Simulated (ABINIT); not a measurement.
Computed results, one entry a study.

```cif
data_rbcah3
_symmetry_space_group_name_H-M 'Pm-3m'
_symmetry_Int_Tables_number 221
_cell_length_a 4.3972
_cell_length_b 4.3972
_cell_length_c 4.3972
_cell_angle_alpha 90.000
_cell_angle_beta 90.000
_cell_angle_gamma 90.000
_cell_volume 85.02
loop_
_atom_site_label
_atom_site_type_symbol
_atom_site_symmetry_multiplicity
_atom_site_Wyckoff_symbol
_atom_site_fract_x
_atom_site_fract_y
_atom_site_fract_z
_atom_site_occupancy
Rb1 Rb 1 a 0.00000 0.00000 0.00000 1
Ca1 Ca 1 b 0.50000 0.50000 0.50000 1
H1 H 3 c 0.50000 0.50000 0.00000 1
_calc_subject 'RbCaH3 (Pm-3m): Raman and infrared activity'
_calc_method 'DFT LDA, scalar-relativistic, plane waves, PseudoDojo norm-conserving pseudopotentials'
_calc_program 'ABINIT 10.8.3'
_calc_settings_of_one_run 'cutoff 31 Ha, 4×4×4 k-mesh, nonlocal form Legendre, fixed occupations, q point (0, 0, 0), field response on, Raman on, tolvrs 1.00e-10'
_calc_notes 'The structure was built from a prototype and need not be the compound’s stable phase. The program’s warnings: input ival=0 not equal disk file ival=11
. These are harmonic frequencies at zero temperature: anharmonic shifts and linewidths and thermal expansion are left out.'
_calc_space_group_after_relaxation 'Pm-3m'
_calc_volume_per_atom '17.0 Å³'
_calc_highest_optical_zone_centre_mode_no_lo_to_term '1206 cm⁻¹'
_calc_lowest_optical_zone_centre_mode '108.3 cm⁻¹'
_calc_highest_mode_moved_by_the_lo_to_term '1291 cm⁻¹'
_calc_mean_high_frequency_dielectric_constant '3.46'
_calc_largest_born_charge_in_size_third_of_the_trace '1.74 e'
_calc_mean_static_dielectric_constant '11.8'
_calc_imaginary_optical_modes_at_the_zone_centre_no_q_mesh_in_this_session 'none'
```

Wall times in the study that this comes from, which may hold more runs than are used here (ABINIT, LDA, RbCaH3, 5 atoms, k-mesh 4×4×4), on shared hosts:

| run | cutoff | hardware | runs | wall time |
| --- | --- | --- | --- | --- |
| single point | 31 Ha | 4 MPI ranks of Arm Neoverse V1 | 2 | 6.2 to 13 s each |
| relax cell and atoms | 32 Ha | 4 MPI ranks of Arm Neoverse V1 | 2 | 16 to 81 s each |
| relax cell and atoms | 39 Ha | 4 MPI ranks of Arm Neoverse V1 | 1 | 35 s |
| non-self-consistent bands | 31 Ha | 4 MPI ranks of Arm Neoverse V1 | 1 | 14 s |
| zone-centre linear response | 31 Ha | 4 MPI ranks of Arm Neoverse V1 | 1 | 3.6 min |
| zone-centre analysis | 31 Ha | 1 thread of Arm Neoverse V1 | 2 | 1.5 s each |

Each time is that of one step. Some steps read the files of earlier runs, which need not all be listed here.

[Host names and launcher messages were left out of these logs when they were recorded.]

[Logs are printed without paths, hosts, clocks, repeated set-up lines and the standing remarks that a program may print on its own settings, such as how far it seeks lower states.]

[Hosts, paths, dates, database ids (printed as entryN), source tags and the programs' standing remarks are cut or masked in the printed files.]
